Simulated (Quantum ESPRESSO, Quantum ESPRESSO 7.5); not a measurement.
# Cr(100), 5 layers: cutoff convergence

Aim: how far one choice must go before the vacuum level and the energy of Cr(100), 5 layers stand still, and what it costs.

Calculated with Quantum ESPRESSO 7.5; plane-wave DFT, PBE, SSSP efficiency pseudopotentials.

## (1) The starting structure

The cell holds 5 atoms: 5 Cr. Cell: a = 2.880 Å, b = 2.880 Å, c = 21.760 Å, α = 90.0°, β = 90.0°, γ = 90.0°. It derives from Cr. Vacuum lies along c.

## (2) Ground state: ecutwfc 68 Ry, ecutrho 544 Ry

The first run is the reference of the series.

c0.in

```
&control
  prefix = 'c0'
  outdir = './out'
  pseudo_dir = './pseudo'
  calculation = 'scf'
  tprnfor = .true.
/
&system
  ibrav = 0
  nat = 5
  ntyp = 2
  ecutwfc = 68
  ecutrho = 544
  occupations = 'smearing'
  smearing = 'mv'
  degauss = 0.02
  assume_isolated = 'esm'
  esm_bc = 'bc1'
  nspin = 2
  starting_magnetization(1) = 0.33
  starting_magnetization(2) = -0.33
/
&electrons
  conv_thr = 1e-07
  mixing_beta = 0.4
  electron_maxstep = 120
  mixing_mode = 'local-TF'
/
ATOMIC_SPECIES
  Cr  51.9961  cr_pbe_v1.5.uspp.F.UPF
  Cr2 51.9961  cr_pbe_v1.5.uspp.F.UPF
CELL_PARAMETERS angstrom
  2.88000000000000 0.00000000000000 0.00000000000000
  0.00000000000000 2.88000000000000 0.00000000000000
  0.00000000000000 0.00000000000000 21.76000000000000
ATOMIC_POSITIONS crystal
  Cr  0.000000000000 0.000000000000 -0.132352941176
  Cr2 0.500000000000 0.500000000000 -0.066176470588
  Cr  0.000000000000 0.000000000000 0.000000000000
  Cr2 0.500000000000 0.500000000000 0.066176470588
  Cr  0.000000000000 0.000000000000 0.132352941176
K_POINTS automatic
  8 8 1 0 0 0
```

The run is started by

```sh
> OMP_NUM_THREADS=1 mpirun -n 4 pw.x -nk 4 -in c0.in > c0.out
```

The log of the run:

```text
Program PWSCF v.7.5 starts
[citation notice left out]

     Parallel version (MPI & OpenMP), running on       4 processor cores
     Number of MPI processes:                 4
     Threads/MPI process:                     1

     MPI processes distributed on     1 nodes
[...]
Current dimensions of program PWSCF are:
     Max number of different atomic species (ntypx) = 10
     Max number of k-points (npk) =  40000
     Max angular momentum in pseudopotentials (lmaxx) =  4
     Message from routine setup:
     using ibrav=0 with symmetry is DISCOURAGED, use correct ibrav instead

     K-points division:     npool     =       4
     Subspace diagonalization in iterative solution of the eigenvalue problem:
     a serial algorithm will be used

     G-vector sticks info
     --------------------
     sticks:   dense  smooth     PW     G-vecs:    dense   smooth      PW
     Sum        1281     641    193               260873    92295   15279

     Using Slab Decomposition

     bravais-lattice index     =            0
     lattice parameter (alat)  =       5.4424  a.u.
     unit-cell volume          =    1217.9809 (a.u.)^3
     number of atoms/cell      =            5
     number of atomic types    =            2
     number of electrons       =        70.00
     number of Kohn-Sham states=           42
     kinetic-energy cutoff     =      68.0000  Ry
     charge density cutoff     =     544.0000  Ry
     scf convergence threshold =      1.0E-07
     mixing beta               =       0.4000
     number of iterations used =            8  local-TF  mixing
     Exchange-correlation=  SLA  PW   PBX  PBC
                           (   1   4   3   4   0   0   0)

     Effective Screening Medium Method
     =================================
     Boundary Conditions: Vacuum-Slab-Vacuum
     total charge in unit cell        =   0.0000
     grid points for fit at edges     =        4

     celldm(1)=   5.442411  celldm(2)=   0.000000  celldm(3)=   0.000000
     celldm(4)=   0.000000  celldm(5)=   0.000000  celldm(6)=   0.000000

     crystal axes: (cart. coord. in units of alat)
               a(1) = (   1.000000   0.000000   0.000000 )
               a(2) = (   0.000000   1.000000   0.000000 )
               a(3) = (   0.000000   0.000000   7.555556 )

     reciprocal axes: (cart. coord. in units 2 pi/alat)
               b(1) = (  1.000000  0.000000  0.000000 )
               b(2) = (  0.000000  1.000000  0.000000 )
               b(3) = (  0.000000  0.000000  0.132353 )

     PseudoPot. # 1 for Cr read from file:
     ./pseudo/cr_pbe_v1.5.uspp.F.UPF
     Pseudo is Ultrasoft + core correction, Zval = 14.0
     Generated by new atomic code, or converted to UPF format
     Using radial grid of  857 points,  6 beta functions with:
                l(1) =   0
                l(2) =   0
                l(3) =   1
                l(4) =   1
                l(5) =   2
                l(6) =   2
     Q(r) pseudized with  8 coefficients,  rinner =    0.950   0.950   0.950
                                                       0.950   0.950

     PseudoPot. # 2 for Cr read from file:
     ./pseudo/cr_pbe_v1.5.uspp.F.UPF
     Pseudo is Ultrasoft + core correction, Zval = 14.0
     Generated by new atomic code, or converted to UPF format
     Using radial grid of  857 points,  6 beta functions with:
                l(1) =   0
                l(2) =   0
                l(3) =   1
                l(4) =   1
                l(5) =   2
                l(6) =   2
     Q(r) pseudized with  8 coefficients,  rinner =    0.950   0.950   0.950
                                                       0.950   0.950

     atomic species   valence    mass     pseudopotential
     Cr               14.00    51.99610     Cr( 1.00)
     Cr2              14.00    51.99610     Cr( 1.00)

     Starting magnetic structure
     atomic species   magnetization
     Cr              0.330
     Cr2            -0.330

     16 Sym. Ops., with inversion, found

   Cartesian axes

     site n.     atom                  positions (alat units)
         1        Cr     tau(   1) = (   0.0000000   0.0000000  -1.0000000  )
         2        Cr2    tau(   2) = (   0.5000000   0.5000000  -0.5000000  )
         3        Cr     tau(   3) = (   0.0000000   0.0000000   0.0000000  )
         4        Cr2    tau(   4) = (   0.5000000   0.5000000   0.5000000  )
         5        Cr     tau(   5) = (   0.0000000   0.0000000   1.0000000  )

     number of k points=    15  Marzari-Vanderbilt smearing, width (Ry)=  0.0200
                       cart. coord. in units 2pi/alat
        k(    1) = (   0.0000000   0.0000000   0.0000000), wk =   0.0156250
        k(    2) = (   0.0000000   0.1250000   0.0000000), wk =   0.0625000
        k(    3) = (   0.0000000   0.2500000   0.0000000), wk =   0.0625000
        k(    4) = (   0.0000000   0.3750000   0.0000000), wk =   0.0625000
        k(    5) = (   0.0000000  -0.5000000   0.0000000), wk =   0.0312500
        k(    6) = (   0.1250000   0.1250000   0.0000000), wk =   0.0625000
        k(    7) = (   0.1250000   0.2500000   0.0000000), wk =   0.1250000
        k(    8) = (   0.1250000   0.3750000   0.0000000), wk =   0.1250000
        k(    9) = (   0.1250000  -0.5000000   0.0000000), wk =   0.0625000
        k(   10) = (   0.2500000   0.2500000   0.0000000), wk =   0.0625000
[...]
k(   15) = (  -0.5000000  -0.5000000   0.0000000), wk =   0.0156250

     Dense  grid:   260873 G-vectors     FFT dimensions: (  45,  45, 320)

     Smooth grid:    92295 G-vectors     FFT dimensions: (  30,  30, 216)

     Estimated max dynamical RAM per process >     546.14 MB

     Estimated total dynamical RAM >       1.76 GB

     Check: negative core charge=   -0.000008
     Generating pointlists ...
     new r_m :   0.3572 (alat units)  1.9442 (a.u.) for type    1
     new r_m :   0.3572 (alat units)  1.9442 (a.u.) for type    2

     Initial potential from superposition of free atoms

     starting charge      64.9999, renormalised to      70.0000

     negative rho (up, down):  2.281E-03 2.229E-03
     Starting wfcs are   50 randomized atomic wfcs

     total cpu time spent up to now is        5.0 secs

     per-process dynamical memory:   247.9 Mb

     Self-consistent Calculation

     iteration #  1     ecut=    68.00 Ry     beta= 0.40
     Davidson diagonalization with overlap
     ethr =  1.00E-02,  avg # of iterations =  9.9

     negative rho (up, down):  6.434E-03 7.095E-03

     total cpu time spent up to now is       20.9 secs

[...]
estimated scf accuracy    <       0.00000116 Ry

     total magnetization       =     4.16 Bohr mag/cell
     absolute magnetization    =    11.38 Bohr mag/cell

     iteration # 21     ecut=    68.00 Ry     beta= 0.40
[...]
negative rho (up, down):  4.675E-03 9.277E-03

[...]
total energy              =    -877.23882795 Ry
     estimated scf accuracy    <       0.00000187 Ry

     total magnetization       =     4.16 Bohr mag/cell
     absolute magnetization    =    11.38 Bohr mag/cell

     iteration # 22     ecut=    68.00 Ry     beta= 0.40
[...]
negative rho (up, down):  4.647E-03 9.240E-03

[...]
total energy              =    -877.23884004 Ry
     estimated scf accuracy    <       0.00000013 Ry

     total magnetization       =     4.16 Bohr mag/cell
     absolute magnetization    =    11.37 Bohr mag/cell

     iteration # 23     ecut=    68.00 Ry     beta= 0.40
[...]
c_bands:  1 eigenvalues not converged
     c_bands:  3 eigenvalues not converged
     c_bands:  1 eigenvalues not converged
     c_bands:  1 eigenvalues not converged
[...]
negative rho (up, down):  4.645E-03 9.240E-03

[...]
total energy              =    -877.23884392 Ry
     estimated scf accuracy    <       0.00000060 Ry

     total magnetization       =     4.16 Bohr mag/cell
     absolute magnetization    =    11.37 Bohr mag/cell

     iteration # 24     ecut=    68.00 Ry     beta= 0.40
[...]
c_bands:  1 eigenvalues not converged
[...]
negative rho (up, down):  4.648E-03 9.244E-03

[...]
total energy              =    -877.23884178 Ry
     estimated scf accuracy    <       0.00000037 Ry

     total magnetization       =     4.16 Bohr mag/cell
     absolute magnetization    =    11.37 Bohr mag/cell

     iteration # 25     ecut=    68.00 Ry     beta= 0.40
[...]
c_bands:  1 eigenvalues not converged
[...]
negative rho (up, down):  4.651E-03 9.247E-03

[...]
total energy              =    -877.23883961 Ry
     estimated scf accuracy    <       0.00000040 Ry

     total magnetization       =     4.16 Bohr mag/cell
     absolute magnetization    =    11.37 Bohr mag/cell

     iteration # 26     ecut=    68.00 Ry     beta= 0.40
[...]
c_bands:  1 eigenvalues not converged
[...]
negative rho (up, down):  4.651E-03 9.248E-03

[...]
total energy              =    -877.23884103 Ry
     estimated scf accuracy    <       0.00000017 Ry

     total magnetization       =     4.16 Bohr mag/cell
     absolute magnetization    =    11.37 Bohr mag/cell

     iteration # 27     ecut=    68.00 Ry     beta= 0.40
[...]
c_bands:  1 eigenvalues not converged
[...]
negative rho (up, down):  4.639E-03 9.228E-03

     Magnetic moment per site  (integrated on atomic sphere of radius R)
     atom   1 (R=0.357)  charge= 12.1294  magn=  2.6826
     atom   2 (R=0.357)  charge= 12.2600  magn= -1.6538
     atom   3 (R=0.357)  charge= 12.2661  magn=  1.3833
     atom   4 (R=0.357)  charge= 12.2600  magn= -1.6538
     atom   5 (R=0.357)  charge= 12.1294  magn=  2.6826

[...]
End of self-consistent calculation

 ------ SPIN UP ------------

          k = 0.0000 0.0000 0.0000 ( 11483 PWs)   bands (ev):

   -76.2795 -76.2793 -75.9400 -74.1824 -74.1822 -47.7742 -47.7710 -47.5013
   -47.5013 -47.5002 -47.5002 -47.3467 -47.2030 -47.2030 -45.5327 -45.4995
   -45.4995 -45.4795 -45.4795 -45.4289 -10.8577  -9.4183  -7.9366  -7.4342
    -7.4121  -7.0080  -6.6972  -5.8888  -4.6975  -4.6698  -4.5859  -4.5859
    -4.5635  -4.5635  -4.5450  -4.5450  -4.3164  -3.9540  -3.7350  -3.6111
    -2.6613  -2.4990

          k = 0.0000 0.1250 0.0000 ( 11453 PWs)   bands (ev):

   -76.2771 -76.2769 -75.9370 -74.1816 -74.1807 -47.7748 -47.7708 -47.5234
   -47.5230 -47.4980 -47.4971 -47.3460 -47.2286 -47.1981 -45.5280 -45.5156
   -45.4990 -45.4974 -45.4830 -45.4267 -10.5395  -9.1443  -7.7411  -7.3039
    -7.2215  -6.9317  -6.5489  -5.8389  -5.1409  -4.9630  -4.8289  -4.7996
    -4.6308  -4.5276  -4.2605  -4.2378  -4.0976  -4.0006  -3.9196  -3.3307
    -2.6554  -2.5794

          k = 0.0000 0.2500 0.0000 ( 11546 PWs)   bands (ev):

   -76.2713 -76.2711 -75.9297 -74.1801 -74.1764 -47.7771 -47.7702 -47.5768
   -47.5757 -47.4899 -47.4895 -47.3461 -47.2884 -47.1858 -45.5708 -45.5496
   -45.4978 -45.4915 -45.4875 -45.4255  -9.6574  -8.4574  -7.4179  -7.0142
    -6.9953  -6.7335  -5.9435  -5.4747  -5.3945  -5.2566  -5.1768  -5.1466
    -4.7044  -4.6050  -4.5869  -4.1911  -3.9700  -3.7868  -3.4228  -2.8680
    -2.7531  -2.6449

          k = 0.0000 0.3750 0.0000 ( 11554 PWs)   bands (ev):

   -76.2654 -76.2653 -75.9225 -74.1787 -74.1722 -47.7805 -47.7694 -47.6291
   -47.6282 -47.4820 -47.4818 -47.3475 -47.3459 -47.1733 -45.6277 -45.5797
   -45.5001 -45.4966 -45.4644 -45.4272  -8.4743  -7.8719  -7.3218  -7.0094
    -6.8970  -6.1546  -5.5724  -5.4745  -5.4096  -5.3629  -5.2400  -4.8770
    -4.8164  -4.5064  -4.3844  -4.2508  -3.9146  -3.3769  -3.3246  -2.8172
    -2.5598  -2.5131

          k = 0.0000-0.5000 0.0000 ( 11546 PWs)   bands (ev):

   -76.2630 -76.2629 -75.9194 -74.1781 -74.1704 -47.7823 -47.7689 -47.6514
   -47.6492 -47.4787 -47.4786 -47.3692 -47.3482 -47.1680 -45.6514 -45.5913
   -45.5038 -45.4961 -45.4549 -45.4284  -7.7723  -7.6643  -7.3839  -7.0658
    -6.8803  -5.7331  -5.6850  -5.6101  -5.4704  -5.2345  -5.1941  -4.9371
    -4.9357  -4.5095  -3.9453  -3.8632  -3.7299  -3.4953  -2.9246  -2.7503
    -2.6438  -2.4341

          k = 0.1250 0.1250 0.0000 ( 11474 PWs)   bands (ev):

   -76.2747 -76.2746 -75.9341 -74.1807 -74.1789 -47.7746 -47.7698 -47.5216
   -47.5202 -47.5198 -47.5189 -47.3449 -47.2253 -47.2222 -45.5286 -45.5185
   -45.5116 -45.5002 -45.4952 -45.4261 -10.2298  -8.8673  -7.5095  -7.1183
    -7.0888  -6.7408  -6.5135  -5.8385  -5.3290  -5.1183  -5.0367  -4.7663
    -4.7076  -4.6059  -4.5604  -4.3172  -4.0061  -3.9361  -3.8303  -3.0998
    -2.4876  -2.2116

[...]
the Fermi energy is    -3.6861 ev

!    total energy              =    -877.23884603 Ry
     estimated scf accuracy    <       0.00000006 Ry
     smearing contrib. (-TS)   =       0.00175907 Ry
     internal energy E=F+TS    =    -877.24060510 Ry

     The total energy is F=E-TS. E is the sum of the following terms:
     one-electron contribution =    9039.53299628 Ry
     hartree contribution      =   -4538.11142138 Ry
     xc contribution           =    -112.42097930 Ry
     ewald contribution        =   -5266.24120069 Ry

     total magnetization       =     4.16 Bohr mag/cell
     absolute magnetization    =    11.37 Bohr mag/cell

     convergence has been achieved in  27 iterations

     negative rho (up, down):  4.639E-03 9.228E-03

     Forces acting on atoms (cartesian axes, Ry/au):

     atom    1 type  1   force =     0.00000000    0.00000000    0.01436666
     atom    2 type  2   force =     0.00000000    0.00000000   -0.02002457
     atom    3 type  1   force =     0.00000000    0.00000000    0.00000000
     atom    4 type  2   force =     0.00000000    0.00000000    0.02002457
     atom    5 type  1   force =     0.00000000    0.00000000   -0.01436666

     Total force =     0.034854     Total SCF correction =     0.001137

[...]
=------------------------------------------------------------------------------=
   JOB DONE.
=------------------------------------------------------------------------------=
[...]
```

Wall time 6.2 min (4 MPI ranks of Arm Neoverse V1, shared host); peak memory 1.9 GiB.

This step gave:

| Property | Result |
| --- | --- |
| free energy | -11935.4425 eV |
| Fermi energy | -3.686 eV |
| magnetization | 4.16 μB |
| absolute magnetization | 11.37 μB |
| site moments | 2.683, -1.654, 1.383, -1.654, 2.683 μB |
| vacuum line at the lower end of the cell, over the Fermi level | 3.686 eV |
| vacuum line at the upper end of the cell, over the Fermi level | 3.686 eV |

The potential energy, planar mean oscillates, so the rows of the table below give means over windows of 1.43 Å about each position, cut where the curve ends. Its maxima inside the range that stand out by 2 % of the span (Å: eV): -2.2: -6.96, -0.8: -7.10, 0.8: -7.10, 2.2: -6.96. Its minima: -2.9: -18.1, -1.4: -18.5, 0.0: -18.5, 1.4: -18.5, 2.9: -18.1.

Electrostatic potential energy of an electron; zero at the Fermi level. The potential energy, planar mean by z; means over each step:

z (Å), potential energy, planar mean (eV) and a bar from the least value:
```
   -10.17        3.7 ##############################
    -8.74        3.7 ##############################
    -7.31        3.7 ##############################
    -5.88        3.6 ##############################
    -4.45        2.2 ###########################
    -3.02      -11.4 ###
    -1.59      -12.8 
    -0.16      -12.7 
     1.27      -12.8 
     2.70      -12.3 #
     4.13        0.7 #########################
     5.56        3.5 ##############################
     6.99        3.7 ##############################
     8.42        3.7 ##############################
     9.85        3.7 ##############################
```

The program's own clock; routines nest. Time by routine:

| routine | wall time (s) | calls |
| --- | --- | --- |
| PWSCF | 370.4 | 1 |
| electrons | 363 | 1 |
| c_bands | 269.6 | 27 |
| cegterg | 243 | 216 |
| h_psi | 158.2 | 2405 |
| fftw | 131.4 | 74304 |
| vloc_psi | 125.4 | 2405 |
| sum_band | 45.21 | 27 |
| calbec | 20.45 | 2653 |
| mix_rho | 17.78 | 27 |
| add_vuspsi | 16.45 | 2405 |
| v_of_rho | 16.36 | 28 |
| s_psi | 16.17 | 2405 |
| h_psi:calbec | 15.87 | 2405 |

The vacuum levels are read from the outermost 0.7 Å of the cell on either side.

The run needed 27 iterations to bring the estimated error under 1e-07 Ry; the largest force on any atom, held or free, is 0.51 eV/Å. The cell keeps a moment of 4.2 μB; the absolute moment is much larger, so some atoms point against the others, which may be a metastable state.

Inside the slab this potential holds the local part of the pseudopotentials, which can be repulsive at the nuclei; only its value in the vacuum has a meaning of its own.

(Continued in part 2 of 5.)

[Logs are printed without paths, hosts, clocks, repeated set-up lines and the standing remarks that a program may print on its own settings, such as how far it seeks lower states.]

[Hosts, paths, dates, database ids (printed as entryN), source tags and the programs' standing remarks are cut or masked in the printed files.]

[Maps of the electrostatic potential energy from the unnamed code leave out the sawtooth potential of an applied field or a dipole correction, so their vacuum need not be flat; planar profiles and work functions include it.]
